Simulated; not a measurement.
# SnC (honeycomb multilayer): band gap by G0W0 on PBEsol, part 2 of 2

Wanted: the fundamental gap of SnC (honeycomb multilayer) with a many-body correction, and what it costs.

PBEsol, then G0W0 on it, plane waves, PAW. Known limits of the many-body steps: not at the basis limit; coarse mesh for a sheet; no spin-orbit coupling.

So far. Step 2 (Bands along the symmetry lines): The gap is indirect, with the least direct gap 0.46 eV higher. Step 3 (The quasiparticle correction): The gap on the mesh goes from 0.88 eV to 1.71 eV, a correction of +0.82 eV. Between the two edge states, bare exchange in place of the xc potential would open the gap by 5.72 eV, and correlation takes back 4.90 eV. The start differs from the 0.84 eV found before because this mesh misses an edge.

## Step 3: The quasiparticle correction (continued)

Level of this step: G0W0 on PBEsol, plane waves, PAW; PAW set soft_1.

Limits: finite bands, cutoff and mesh; coarse mesh for a sheet; no spin-orbit coupling. v1 is the top filled band, c1 the lowest empty one. Levels before and after the correction, in eV, zero at the valence-band top of each column:

|  | conduction bottom | valence top |
| --- | --- | --- |
| Kohn-Sham | 0.88 | 0.00 |
| G0W0 | 1.71 | 0.00 |

|  | level | occupation | energy (eV) |
| --- | --- | --- | --- |
| Kohn-Sham | Γ v2-v1 | 2 | -0.420 |
| Kohn-Sham | Γ c1 | 0 | 0.885 |
| Kohn-Sham | Γ c2 | 0 | 2.049 |
| Kohn-Sham | (0.167 0.167 0) v2 | 2 | -1.929 |
| Kohn-Sham | (0.167 0.167 0) v1 | 2 | 0.000 |
| Kohn-Sham | (0.167 0.167 0) c1 | 0 | 2.469 |
| Kohn-Sham | (0.167 0.167 0) c2 | 0 | 3.170 |
| G0W0 | Γ v2-v1 | 2 | -0.366 |
| G0W0 | Γ c1 | 0 | 1.708 |
| G0W0 | Γ c2 | 0 | 2.883 |
| G0W0 | (0.167 0.167 0) v2 | 2 | -1.983 |
| G0W0 | (0.167 0.167 0) v1 | 2 | 0.000 |
| G0W0 | (0.167 0.167 0) c1 | 0 | 3.135 |
| G0W0 | (0.167 0.167 0) c2 | 0 | 4.004 |

How the two edges are built up, in eV (the quasiparticle level is the starting level plus Σx plus Σc less Vxc):

| run | edge | start | Σx | Σc | Vxc | Z | QP |
| --- | --- | --- | --- | --- | --- | --- | --- |
| G0W0 | valence top | -4.26 | -16.24 | 1.69 | -14.37 | 0.70 | -4.44 |
| G0W0 | conduction bottom | -3.37 | -10.60 | -3.21 | -14.45 | 0.72 | -2.73 |

The mesh misses an edge: the PBEsol gap is 0.88 eV on it and 0.84 eV over path and its own mesh together. Taking the shift of +0.82 eV as rigid gives 1.67 eV for the zone.

## Step 4: Spin-orbit coupling

The many-body steps leave out spin-orbit coupling, so its effect is taken from a two-component run, with twice the bands.

This step: DFT, PBEsol with spin-orbit coupling, plane waves, PAW; PAW set soft_1.

Contents of input.yaml:

```yaml
crystal:
  lattice:
    - [3.6860848955, 0.0, 0.0]
    - [-1.8430424477, 3.19224316, 0.0]
    - [0.0, 0.0, 28.1]
  atoms:
    - { symbol: Sn, position: [0.3333333333, 0.6666666667, 0.4568377378] }
    - { symbol: C, position: [0.6666666667, 0.3333333333, 0.4578987507] }
    - { symbol: Sn, position: [0.6666666667, 0.3333333333, 0.5431622622] }
    - { symbol: C, position: [0.3333333333, 0.6666666667, 0.5421012493] }
  periodic: [true, true, false]
kpoints:
  mp_grid: { grid: [6, 6, 1] }
  band_path:
    path:
      - [0.0, 0.0, 0.0]
      - [0.5, 0.0, 0.0]
      - [0.3333333333, 0.3333333333, 0.0]
      - [0.2, 0.2, 0.0]
    npoints: 1
hamiltonian:
  xc: pbesol
  pseudopotentials: { kind: paw_fr, paw: { folder: soft_1 }, xc_functional: pbe }
scf:
  occupations: { method: fermi_dirac, width: 0.02 }
  n_extra_bands: 10
magnetization:
  noncollinear: true
  spin_orbit: true
output:
  eigenvalues: true
```

Run with:

```bash
dft run input.yaml --threads 4 --pin off --max-ram 17510MiB --backend cpu --events-out ev --progress --plain --runs-dir out
```

Numbers of over 12 decimals in the logs are rounded to 6 here.

Log:

```text
[...]
non-collinear run that drives no moment, with spin-orbit: no starting moment large enough to seed its density (crystal.atoms[].spin), no starting occupations that ask for one, no magnetisation constraint and no magnetic field, so the semilocal B_xc is pinned to zero
Crystal: 4 atoms, lattice volume = 330.649 Å³
Basis set: ecut = 420 eV, 6477 PW (Γ)
Bands: 46, of which v1, the nominal top of the filled ones, is band 36 counted from 1 (35 counted from 0)
Symmetry: 12 space group operations + 12 with time reversal
[...]
k-points: 7 of 36
Projection manifold: j_resolved (fully-relativistic pseudo-atomic orbitals)
[...]
SCF iter   1: F=—  HF=-12396.548682 eV  |F-HF|=—  |Δ(HF+E_count)|=         —  Δρ=5.15e-2  dr2=1.57e1  dr2_m=0.00e0 (ungated)  ethr=3.10e-3  |M|=0.00e0 ∫|m|=0.00e0 μB  |m|>n=0.0e0 m-floor=0.0e0 τ_xc=0.0e0  β_m=0.30  ⟨swp⟩=14.4  Hψ=1265  notcnv=0
[...]
SCF iter   9: F=-12392.335011 eV  HF=-12392.335011 eV  |F-HF|=4.08e-8  |Δ(HF+E_count)|=   5.68e-7  Δρ=3.37e-6  dr2=5.80e-8  dr2_m=0.00e0 (ungated)  ethr=2.78e-10  |M|=0.00e0 ∫|m|=0.00e0 μB  |m|>n=0.0e0 m-floor=0.0e0 τ_xc=0.0e0  ⟨swp⟩=32.3  Hψ=1481  notcnv=0
SCF 1 converged in 9 iterations: F = -12392.335011 eV  dr2 = 5.80e-8
[...]
SCF converged after 9 iterations
Magnetization: |M| = 0.0000 μB,  M = (+0.0000, +0.0000, +0.0000) μB
Absolute magnetization: 0.0000 μB (∫|m|)
  site 0: m = (+0.0000, +0.0000, +0.0000) μB, |m| = 0.0000 μB  (R = 0.88 Å)
  site 1: m = (+0.0000, +0.0000, +0.0000) μB, |m| = 0.0000 μB  (R = 0.88 Å)
  site 2: m = (+0.0000, +0.0000, +0.0000) μB, |m| = 0.0000 μB  (R = 0.88 Å)
  site 3: m = (+0.0000, +0.0000, +0.0000) μB, |m| = 0.0000 μB  (R = 0.88 Å)
Free energy (F): -12392.335011 eV
[...]
Internal energy: -12392.335011 eV  (E = F + TS)
E sigma→0 (E₀):  -12392.335011 eV
Fermi energy:    -3.797346 eV
[...]
--- Band table (eV; the first three rows and the last of 7) ---
  k-point 0: bands = [... 32 lower, -4.7299, -4.7299, -4.6446, -4.6446, -3.3707, -3.3707, -2.2100, -2.2100, ... 6 higher]
  k-point 1: bands = [... 32 lower, -5.1459, -5.1459, -4.7734, -4.7734, -2.0632, -2.0632, -1.5371 (-1.5371°), -1.5371 (-1.5371°), ... 6 higher]
  k-point 2: bands = [... 32 lower, -5.9170, -5.9170, -4.5684, -4.5684, -2.4498, -2.4498, -1.3815, -1.3815, ... 6 higher]
  k-point 6: bands = [... 32 lower, -5.4057, -5.4057, -5.3901, -5.3901, -0.9233, -0.9233, -0.9122, -0.9122, ... 6 higher]
  ° read free of the cell's end (the report's vacuum.weakly_bound_levels)
```

Elapsed: 12 s, on 4 threads of Arm Neoverse V1, shared host; peak memory 1.2 GiB.

Numbers from this step:

```yaml
gap: 0.8473 eV
valence_top_at: k = (0.200, 0.200, 0.000)
conduction_bottom_at: Γ
least_direct_gap: 1.274 eV
cell_height: 28.1 Å
thickness_between_outer_atoms: 2.426 Å
ionisation_potential_top_face: 4.218 eV
electron_affinity_top_face: 3.371 eV
```

The gap is that of PBEsol.

With spin-orbit coupling the PBEsol gap goes from 0.843 eV to 0.847 eV, a change of +0.004 eV, read at the same corners and edge points and on the mesh. Added to the G0W0 gap, 1.666 eV (1.708 eV on the mesh, less 0.042 eV for edges off it), it gives 1.671 eV.

## Step 5: What came out

```yaml
pbesol_gap: 0.84 eV, indirect
g0w0_gap_on_the_mesh: 1.71 eV, from k = (0.167, 0.167, 0.000) to k = Γ
g0w0_gap_over_the_zone_rigid_shift: 1.67 eV
with_the_spin_orbit_change: 1.67 eV
gw_settings: 6×6×1 mesh, 393 empty bands, screening to 65 eV, PAW set soft_1 files
known_limits: not at the basis limit; coarse mesh for a sheet
```

In words: The correction moves the gap on the mesh from 0.88 eV to 1.71 eV (+0.82 eV): the valence edge shifts by −0.18 eV and the conduction edge by +0.64 eV on the run's own scale; in a sheet such absolute shifts are far from their band limit. Z is 0.70 and 0.72 at the edges, as usual for well-defined quasiparticles. The GW step took 2 min, about 40 times the 3 s of the PBEsol step. The run is at finite bands, cutoff and mesh; with a second rung (180 bands and 36 eV gave 1.55 eV, 411 bands and 65 eV 1.71 eV), a line in one over the bands estimates the limit at 1.83 eV on this mesh. Here neighbouring layers have come within bonding distance, so this is no stack of separate sheets. The mesh in the plane is coarse for a sheet; gap and any exciton binding can still move on denser ones.

[Paths, hosts, dates, memory and timing lines, banners, echoed tables and standing remarks are left out of the program output.]

[Logs are printed without paths, hosts, clocks, repeated set-up lines and the standing remarks that a program may print on its own settings, such as how far it seeks lower states.]

[Runs of the session that timed out or met a known fault of the program may be left out.]

[Cells called generated may have been cut or substituted from an entry of the Crystallography Open Database or the Materials Project.]

[Hosts, paths, dates, database ids (printed as entryN), source tags and the programs' standing remarks are cut or masked in the printed files.]
